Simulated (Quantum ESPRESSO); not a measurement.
# 1T-HfS2, 1 layer, rectangular cell: a series in strain along the first axis, part 6 of 7

Aim: how the results for 1T-HfS2, 1 layer, rectangular cell change with strain along the first axis.

Quantum ESPRESSO 7.5; plane-wave DFT, PBE, GBRV ultrasoft pseudopotentials.

So far. Step 6 (Bands along a path, -4 %): Along this path the valence top lies at Γ and the conduction bottom at Γ. Step 7 (Relaxation with pw.x, -3 %): The relaxation lowers the energy by 3 meV an atom.

### 9. Relaxation with pw.x, 3 %

File m7.relax.in:

```
&control
  prefix = 'm7.relax'
  outdir = './out'
  pseudo_dir = './pseudo'
  nstep = 40
  forc_conv_thr = 0.0003
  calculation = 'relax'
  tstress = .true.
/
&system
  ibrav = 0
  nat = 6
  ntyp = 2
  ecutwfc = 50
  ecutrho = 250
  occupations = 'smearing'
  smearing = 'fd'
  degauss = 0.002
/
&electrons
  conv_thr = 1e-09
  mixing_beta = 0.4
  electron_maxstep = 120
  mixing_mode = 'plain'
/
&ions
/
ATOMIC_SPECIES
  S   32.0600  s_pbe_v1.4.uspp.F.UPF
  Hf  178.4900  hf_pbe_v1.uspp.F.UPF
CELL_PARAMETERS angstrom
  3.76434762187000 0.00000000000000 0.00000000000000
  0.00000000000000 6.32755467500000 0.00000000000000
  0.00000000000000 0.00000000000000 18.21215919100000
ATOMIC_POSITIONS crystal
  S   0.500000000000 0.166642535900 0.420767098700
  S   0.000000000000 0.666642506000 0.420767099700
  Hf  0.000000000000 0.000000000000 0.500000000000
  Hf  0.500000000000 0.500000000000 0.500000000000
  S   0.000000000000 0.333357493900 0.579232900300
  S   0.500000000000 0.833357464000 0.579232901300
K_POINTS automatic
  8 4 1 0 0 0
```

Command:

```
$ OMP_NUM_THREADS=1 mpirun -n 4 pw.x -nk 2 -in m7.relax.in > m7.relax.out
```

Output:

```text
[banner, memory and clock lines left out]
Program PWSCF v.7.5 starts
[...]
Message from routine setup:
[...]
number of electrons       =        48.00
     number of Kohn-Sham states=           29
     kinetic-energy cutoff     =      50.0000  Ry
     charge density cutoff     =     250.0000  Ry
[...]
number of k points=    15  Fermi-Dirac smearing, width (Ry)=  0.0020
[...]
Dense  grid:   195219 G-vectors     FFT dimensions: (  36,  64, 180)
[...]
negative rho (up, down):  2.261E-01 0.000E+00
     Starting wfcs are   42 randomized atomic wfcs
[...]
negative rho (up, down):  2.194E-01 0.000E+00
[...]
estimated scf accuracy    <       2.24700891 Ry
[...]
negative rho (up, down):  2.189E-01 0.000E+00
[...]
estimated scf accuracy    <       0.43417992 Ry
[...]
negative rho (up, down):  2.205E-01 0.000E+00
[...]
estimated scf accuracy    <       0.04513972 Ry
[...]
negative rho (up, down):  2.224E-01 0.000E+00
[...]
estimated scf accuracy    <       0.01713633 Ry
[...]
negative rho (up, down):  2.225E-01 0.000E+00
[...]
estimated scf accuracy    <       0.01154517 Ry
[...]
negative rho (up, down):  2.231E-01 0.000E+00
[...]
estimated scf accuracy    <       0.00060185 Ry
[...]
negative rho (up, down):  2.232E-01 0.000E+00
[...]
estimated scf accuracy    <       0.00016205 Ry
[...]
negative rho (up, down):  2.232E-01 0.000E+00
[...]
estimated scf accuracy    <       0.00000523 Ry
[...]
negative rho (up, down):  2.232E-01 0.000E+00
[...]
estimated scf accuracy    <       0.00000028 Ry
[...]
negative rho (up, down):  2.232E-01 0.000E+00
[...]
estimated scf accuracy    <       0.00000090 Ry
[...]
negative rho (up, down):  2.232E-01 0.000E+00
[...]
estimated scf accuracy    <       0.00000008 Ry
[...]
negative rho (up, down):  2.232E-01 0.000E+00
[...]
estimated scf accuracy    <          4.2E-09 Ry
[...]
negative rho (up, down):  2.232E-01 0.000E+00
[...]
the Fermi energy is    -1.5315 ev
!    total energy              =    -415.01791662 Ry
     estimated scf accuracy    <          9.0E-10 Ry
     smearing contrib. (-TS)   =      -0.00000000 Ry
     internal energy E=F+TS    =    -415.01791662 Ry
[...]
one-electron contribution =   -1241.80873658 Ry
     hartree contribution      =     619.94263861 Ry
     xc contribution           =    -185.11838012 Ry
     ewald contribution        =     391.96656147 Ry
     convergence has been achieved in  13 iterations
     negative rho (up, down):  2.232E-01 0.000E+00
[...]
Total force =     0.021976     Total SCF correction =     0.000043
[...]
negative rho (up, down):  2.232E-01 0.000E+00
[...]
negative rho (up, down):  2.232E-01 0.000E+00
[...]
negative rho (up, down):  2.232E-01 0.000E+00
[...]
estimated scf accuracy    <       0.00003185 Ry
[...]
negative rho (up, down):  2.232E-01 0.000E+00
[...]
estimated scf accuracy    <       0.00000553 Ry
[...]
negative rho (up, down):  2.232E-01 0.000E+00
[...]
estimated scf accuracy    <       0.00000072 Ry
[...]
negative rho (up, down):  2.232E-01 0.000E+00
[...]
estimated scf accuracy    <       0.00000065 Ry
[...]
negative rho (up, down):  2.232E-01 0.000E+00
[...]
estimated scf accuracy    <       0.00000009 Ry
[...]
negative rho (up, down):  2.232E-01 0.000E+00
[...]
estimated scf accuracy    <          2.9E-09 Ry
[...]
negative rho (up, down):  2.232E-01 0.000E+00
[...]
the Fermi energy is    -1.5288 ev
!    total energy              =    -415.01834877 Ry
     estimated scf accuracy    <          2.4E-10 Ry
     smearing contrib. (-TS)   =      -0.00000000 Ry
     internal energy E=F+TS    =    -415.01834877 Ry
[...]
one-electron contribution =   -1243.64061075 Ry
     hartree contribution      =     620.86525793 Ry
     xc contribution           =    -185.13100302 Ry
     ewald contribution        =     392.88800707 Ry
     convergence has been achieved in   7 iterations
     negative rho (up, down):  2.232E-01 0.000E+00
[...]
Total force =     0.017360     Total SCF correction =     0.000032
[...]
negative rho (up, down):  2.232E-01 0.000E+00
[...]
negative rho (up, down):  2.232E-01 0.000E+00
[...]
negative rho (up, down):  2.232E-01 0.000E+00
[...]
estimated scf accuracy    <       0.00003852 Ry
[...]
negative rho (up, down):  2.232E-01 0.000E+00
[...]
estimated scf accuracy    <       0.00000644 Ry
[...]
negative rho (up, down):  2.232E-01 0.000E+00
[...]
estimated scf accuracy    <       0.00000087 Ry
[...]
negative rho (up, down):  2.232E-01 0.000E+00
[...]
estimated scf accuracy    <       0.00000074 Ry
[...]
negative rho (up, down):  2.232E-01 0.000E+00
[...]
estimated scf accuracy    <       0.00000013 Ry
[...]
negative rho (up, down):  2.232E-01 0.000E+00
[...]
estimated scf accuracy    <          3.3E-09 Ry
[...]
negative rho (up, down):  2.232E-01 0.000E+00
[...]
estimated scf accuracy    <          2.6E-10 Ry
[...]
negative rho (up, down):  2.232E-01 0.000E+00
[...]
estimated scf accuracy    <          7.7E-11 Ry
[...]
negative rho (up, down):  2.232E-01 0.000E+00
[...]
the Fermi energy is    -1.5249 ev
!    total energy              =    -415.01870721 Ry
     estimated scf accuracy    <          3.0E-11 Ry
     smearing contrib. (-TS)   =      -0.00000000 Ry
     internal energy E=F+TS    =    -415.01870721 Ry
[...]
one-electron contribution =   -1245.62986977 Ry
     hartree contribution      =     621.86733644 Ry
     xc contribution           =    -185.14474914 Ry
     ewald contribution        =     393.88857526 Ry
     convergence has been achieved in   9 iterations
     negative rho (up, down):  2.232E-01 0.000E+00
[...]
Total force =     0.012310     Total SCF correction =     0.000011
[...]
negative rho (up, down):  2.232E-01 0.000E+00
[...]
negative rho (up, down):  2.232E-01 0.000E+00
[...]
negative rho (up, down):  2.232E-01 0.000E+00
[...]
estimated scf accuracy    <       0.00008496 Ry
[...]
negative rho (up, down):  2.232E-01 0.000E+00
[...]
estimated scf accuracy    <       0.00001222 Ry
[...]
negative rho (up, down):  2.232E-01 0.000E+00
[...]
estimated scf accuracy    <       0.00000189 Ry
[...]
negative rho (up, down):  2.232E-01 0.000E+00
[...]
estimated scf accuracy    <       0.00000112 Ry
[...]
negative rho (up, down):  2.232E-01 0.000E+00
[...]
estimated scf accuracy    <       0.00000037 Ry
[...]
negative rho (up, down):  2.232E-01 0.000E+00
[...]
estimated scf accuracy    <          2.6E-09 Ry
[...]
negative rho (up, down):  2.232E-01 0.000E+00
[...]
estimated scf accuracy    <          6.8E-10 Ry
[...]
negative rho (up, down):  2.232E-01 0.000E+00
[...]
estimated scf accuracy    <          2.4E-10 Ry
[...]
negative rho (up, down):  2.232E-01 0.000E+00
[...]
the Fermi energy is    -1.5195 ev
!    total energy              =    -415.01901613 Ry
     estimated scf accuracy    <          1.7E-11 Ry
     smearing contrib. (-TS)   =      -0.00000000 Ry
     internal energy E=F+TS    =    -415.01901613 Ry
[...]
one-electron contribution =   -1248.56429321 Ry
     hartree contribution      =     623.34570860 Ry
     xc contribution           =    -185.16508019 Ry
     ewald contribution        =     395.36464867 Ry
     convergence has been achieved in   9 iterations
     negative rho (up, down):  2.232E-01 0.000E+00
[...]
Total force =     0.004906     Total SCF correction =     0.000008
[...]
negative rho (up, down):  2.232E-01 0.000E+00
[...]
negative rho (up, down):  2.232E-01 0.000E+00
[...]
negative rho (up, down):  2.232E-01 0.000E+00
[...]
estimated scf accuracy    <       0.00003397 Ry
[...]
negative rho (up, down):  2.232E-01 0.000E+00
[...]
estimated scf accuracy    <       0.00000547 Ry
[...]
negative rho (up, down):  2.232E-01 0.000E+00
[...]
estimated scf accuracy    <       0.00000080 Ry
[...]
negative rho (up, down):  2.231E-01 0.000E+00
[...]
estimated scf accuracy    <       0.00000048 Ry
[...]
negative rho (up, down):  2.232E-01 0.000E+00
[...]
estimated scf accuracy    <       0.00000030 Ry
[...]
negative rho (up, down):  2.232E-01 0.000E+00
[...]
estimated scf accuracy    <          6.2E-09 Ry
[...]
negative rho (up, down):  2.232E-01 0.000E+00
[...]
estimated scf accuracy    <          1.3E-09 Ry
[...]
negative rho (up, down):  2.232E-01 0.000E+00
[...]
estimated scf accuracy    <          8.2E-11 Ry
[...]
negative rho (up, down):  2.232E-01 0.000E+00
[...]
estimated scf accuracy    <          4.7E-11 Ry
[...]
negative rho (up, down):  2.232E-01 0.000E+00
[...]
the Fermi energy is    -1.5163 ev
!    total energy              =    -415.01907249 Ry
     estimated scf accuracy    <          1.6E-12 Ry
     smearing contrib. (-TS)   =      -0.00000000 Ry
     internal energy E=F+TS    =    -415.01907249 Ry
[...]
one-electron contribution =   -1250.34103995 Ry
     hartree contribution      =     624.24090621 Ry
     xc contribution           =    -185.17740153 Ry
     ewald contribution        =     396.25846279 Ry
     convergence has been achieved in  10 iterations
     negative rho (up, down):  2.232E-01 0.000E+00
[...]
Total force =     0.001714     Total SCF correction =     0.000002
[...]
negative rho (up, down):  2.232E-01 0.000E+00
[...]
negative rho (up, down):  2.232E-01 0.000E+00
[...]
negative rho (up, down):  2.232E-01 0.000E+00
[...]
estimated scf accuracy    <       0.00000021 Ry
[...]
negative rho (up, down):  2.232E-01 0.000E+00
[...]
estimated scf accuracy    <       0.00000003 Ry
[...]
negative rho (up, down):  2.232E-01 0.000E+00
[...]
estimated scf accuracy    <          3.1E-09 Ry
[...]
negative rho (up, down):  2.232E-01 0.000E+00
[...]
estimated scf accuracy    <          1.2E-09 Ry
[...]
negative rho (up, down):  2.232E-01 0.000E+00
[...]
estimated scf accuracy    <          4.9E-10 Ry
[...]
negative rho (up, down):  2.232E-01 0.000E+00
[...]
estimated scf accuracy    <          1.1E-10 Ry
[...]
negative rho (up, down):  2.232E-01 0.000E+00
[...]
estimated scf accuracy    <          2.1E-11 Ry
[...]
negative rho (up, down):  2.232E-01 0.000E+00
[...]
the Fermi energy is    -1.5163 ev
!    total energy              =    -415.01907522 Ry
     estimated scf accuracy    <          3.1E-12 Ry
     smearing contrib. (-TS)   =      -0.00000000 Ry
     internal energy E=F+TS    =    -415.01907522 Ry
[...]
one-electron contribution =   -1250.33216001 Ry
     hartree contribution      =     624.23637601 Ry
     xc contribution           =    -185.17730269 Ry
     ewald contribution        =     396.25401147 Ry
     convergence has been achieved in   8 iterations
     negative rho (up, down):  2.232E-01 0.000E+00
[...]
Total force =     0.001433     Total SCF correction =     0.000003
[...]
negative rho (up, down):  2.232E-01 0.000E+00
[...]
WARNING: bfgs curvature condition failed, Theta= 0.981
[...]
negative rho (up, down):  2.232E-01 0.000E+00
[...]
negative rho (up, down):  2.232E-01 0.000E+00
[...]
estimated scf accuracy    <       0.00000027 Ry
[...]
negative rho (up, down):  2.232E-01 0.000E+00
[...]
estimated scf accuracy    <       0.00000004 Ry
[...]
negative rho (up, down):  2.232E-01 0.000E+00
[...]
estimated scf accuracy    <          5.7E-09 Ry
[...]
negative rho (up, down):  2.232E-01 0.000E+00
[...]
estimated scf accuracy    <          1.3E-09 Ry
[...]
negative rho (up, down):  2.232E-01 0.000E+00
[...]
estimated scf accuracy    <          2.1E-10 Ry
[...]
negative rho (up, down):  2.232E-01 0.000E+00
[...]
estimated scf accuracy    <          2.5E-11 Ry
[...]
negative rho (up, down):  2.232E-01 0.000E+00
[...]
estimated scf accuracy    <          4.8E-11 Ry
[...]
negative rho (up, down):  2.232E-01 0.000E+00
[...]
the Fermi energy is    -1.5164 ev
!    total energy              =    -415.01907778 Ry
     estimated scf accuracy    <          9.2E-13 Ry
     smearing contrib. (-TS)   =      -0.00000000 Ry
     internal energy E=F+TS    =    -415.01907778 Ry
[...]
one-electron contribution =   -1250.27996872 Ry
     hartree contribution      =     624.21001179 Ry
     xc contribution           =    -185.17689650 Ry
     ewald contribution        =     396.22777566 Ry
     convergence has been achieved in   8 iterations
     negative rho (up, down):  2.232E-01 0.000E+00
[...]
Total force =     0.001088     Total SCF correction =     0.000002
[...]
negative rho (up, down):  2.232E-01 0.000E+00
[...]
negative rho (up, down):  2.232E-01 0.000E+00
[...]
negative rho (up, down):  2.232E-01 0.000E+00
[...]
estimated scf accuracy    <       0.00000061 Ry
[...]
negative rho (up, down):  2.232E-01 0.000E+00
[...]
estimated scf accuracy    <       0.00000009 Ry
[...]
negative rho (up, down):  2.232E-01 0.000E+00
[...]
estimated scf accuracy    <       0.00000001 Ry
[...]
negative rho (up, down):  2.232E-01 0.000E+00
[...]
estimated scf accuracy    <          2.7E-09 Ry
[...]
negative rho (up, down):  2.232E-01 0.000E+00
[...]
estimated scf accuracy    <          4.6E-10 Ry
[...]
negative rho (up, down):  2.232E-01 0.000E+00
[...]
estimated scf accuracy    <          3.0E-11 Ry
[...]
negative rho (up, down):  2.232E-01 0.000E+00
[...]
estimated scf accuracy    <          7.6E-11 Ry
[...]
negative rho (up, down):  2.232E-01 0.000E+00
[...]
the Fermi energy is    -1.5165 ev
!    total energy              =    -415.01908030 Ry
     estimated scf accuracy    <          2.5E-12 Ry
     smearing contrib. (-TS)   =      -0.00000000 Ry
     internal energy E=F+TS    =    -415.01908030 Ry
[...]
one-electron contribution =   -1250.19475314 Ry
     hartree contribution      =     624.16697731 Ry
     xc contribution           =    -185.17623982 Ry
     ewald contribution        =     396.18493535 Ry
     convergence has been achieved in   8 iterations
     negative rho (up, down):  2.232E-01 0.000E+00
[...]
Total force =     0.000565     Total SCF correction =     0.000004
[...]
negative rho (up, down):  2.232E-01 0.000E+00
[...]
```

Wall time 9.5 min (4 MPI ranks of Arm Neoverse V1, shared host); peak memory 1.7 GiB.

The steps of the relaxation:

```csv
step,energy less that of the first step (eV),largest force (eV/Å)
1,0.0000,0.2825
2,-0.0059,0.2232
3,-0.0108,0.1583
4,-0.0150,0.0631
5,-0.0157,0.0220
6,-0.0158,0.0184
7,-0.0158,0.0140
8,-0.0158,0.0073
```

The atoms that moved most (Å):

```csv
atom,dx,dy,dz,length
S1,0.000,-0.012,0.026,0.028
S6,0.000,0.012,-0.026,0.028
S2,0.000,-0.012,0.026,0.028
S5,0.000,0.012,-0.026,0.028
```

Final coordinates:

```xyz
6
Lattice="3.7643 0.0000 0.0000 0.0000 6.3276 0.0000 0.0000 0.0000 18.2122" Properties=species:S:1:pos:R:3
S     1.8822    1.0426    7.6886
S     0.0000    4.2064    7.6886
Hf    0.0000    0.0000    9.1061
Hf    1.8822    3.1638    9.1061
S     0.0000    2.1212   10.5236
S     1.8822    5.2849   10.5236
```

The relaxation lowers the energy by 3 meV an atom.

Numbers from this step:

```
free energy  : -5646.6222 eV
Fermi energy : -1.516 eV
```

### 10. Self-consistent run, 3 %

File m7.scf.in:

```
&control
  prefix = 'm7.scf'
  outdir = './out'
  pseudo_dir = './pseudo'
  calculation = 'scf'
  tprnfor = .true.
/
&system
  ibrav = 0
  nat = 6
  ntyp = 2
  ecutwfc = 40
  ecutrho = 200
  occupations = 'smearing'
  smearing = 'fd'
  degauss = 0.002
  nbnd = 28
/
&electrons
  conv_thr = 1e-09
  mixing_beta = 0.4
  electron_maxstep = 120
  mixing_mode = 'plain'
/
ATOMIC_SPECIES
  S   32.0600  s_pbe_v1.4.uspp.F.UPF
  Hf  178.4900  hf_pbe_v1.uspp.F.UPF
CELL_PARAMETERS angstrom
  3.76434762187000 0.00000000000000 0.00000000000000
  0.00000000000000 6.32755467500000 0.00000000000000
  0.00000000000000 0.00000000000000 18.21215919100000
ATOMIC_POSITIONS crystal
  S   0.500000000000 0.164775342900 0.422167928500
  S   0.000000000000 0.664775353200 0.422167929300
  Hf  0.000000000000 0.000000000000 0.500000000000
  Hf  0.500000000000 0.500000000000 0.500000000000
  S   0.000000000000 0.335224646700 0.577832070700
  S   0.500000000000 0.835224657000 0.577832071500
K_POINTS automatic
  8 4 1 0 0 0
```

Command:

```
$ OMP_NUM_THREADS=1 mpirun -n 4 pw.x -nk 2 -in m7.scf.in > m7.scf.out
```

Output:

```text
[banner, memory and clock lines left out]
Program PWSCF v.7.5 starts
[...]
Message from routine setup:
[...]
number of electrons       =        48.00
     number of Kohn-Sham states=           28
     kinetic-energy cutoff     =      40.0000  Ry
     charge density cutoff     =     200.0000  Ry
[...]
number of k points=    15  Fermi-Dirac smearing, width (Ry)=  0.0020
[...]
Dense  grid:   139663 G-vectors     FFT dimensions: (  36,  54, 160)
[...]
negative rho (up, down):  2.335E-01 0.000E+00
     Starting wfcs are   42 randomized atomic wfcs
[...]
negative rho (up, down):  2.248E-01 0.000E+00
[...]
estimated scf accuracy    <       2.25564151 Ry
[...]
negative rho (up, down):  2.235E-01 0.000E+00
[...]
estimated scf accuracy    <       0.42263938 Ry
[...]
negative rho (up, down):  2.249E-01 0.000E+00
[...]
estimated scf accuracy    <       0.04225932 Ry
[...]
negative rho (up, down):  2.267E-01 0.000E+00
[...]
estimated scf accuracy    <       0.01662061 Ry
[...]
negative rho (up, down):  2.265E-01 0.000E+00
[...]
estimated scf accuracy    <       0.01123008 Ry
[...]
negative rho (up, down):  2.272E-01 0.000E+00
[...]
estimated scf accuracy    <       0.00051579 Ry
[...]
negative rho (up, down):  2.272E-01 0.000E+00
[...]
estimated scf accuracy    <       0.00024562 Ry
[...]
negative rho (up, down):  2.272E-01 0.000E+00
[...]
estimated scf accuracy    <       0.00000916 Ry
[...]
negative rho (up, down):  2.272E-01 0.000E+00
[...]
estimated scf accuracy    <       0.00000145 Ry
[...]
negative rho (up, down):  2.272E-01 0.000E+00
[...]
estimated scf accuracy    <       0.00000017 Ry
[...]
negative rho (up, down):  2.272E-01 0.000E+00
[...]
estimated scf accuracy    <       0.00000052 Ry
[...]
negative rho (up, down):  2.272E-01 0.000E+00
[...]
estimated scf accuracy    <          1.4E-09 Ry
[...]
negative rho (up, down):  2.272E-01 0.000E+00
[...]
estimated scf accuracy    <          4.9E-09 Ry
[...]
negative rho (up, down):  2.272E-01 0.000E+00
[...]
the Fermi energy is    -1.6364 ev
!    total energy              =    -415.01790441 Ry
     estimated scf accuracy    <          1.0E-10 Ry
     smearing contrib. (-TS)   =      -0.00000000 Ry
     internal energy E=F+TS    =    -415.01790441 Ry
[...]
one-electron contribution =   -1250.16393474 Ry
     hartree contribution      =     624.14332941 Ry
     xc contribution           =    -185.18223447 Ry
     ewald contribution        =     396.18493540 Ry
     convergence has been achieved in  14 iterations
     negative rho (up, down):  2.272E-01 0.000E+00
[...]
Total force =     0.000748     Total SCF correction =     0.000019
[...]
```

Run time: 69 s. Hardware: 4 MPI ranks; peak memory 1.2 GiB.

Numbers from this step:

| Property | Result |
| --- | --- |
| free energy | -5646.6062 eV |
| Fermi energy | -1.636 eV |
| valence top, on the run's zero | -2.243 eV |
| conduction bottom, on the run's zero | -0.8020 eV |
| gap by band count | 1.441 eV |

(Part 6 of 7 ends here.)

[Logs are printed without paths, hosts, clocks, repeated set-up lines and the standing remarks that a program may print on its own settings, such as how far it seeks lower states.]

[Hosts, paths, dates, database ids (printed as entryN), source tags and the programs' standing remarks are cut or masked in the printed files.]

[Maps of the electrostatic potential energy from the unnamed code leave out the sawtooth potential of an applied field or a dipole correction, so their vacuum need not be flat; planar profiles and work functions include it.]
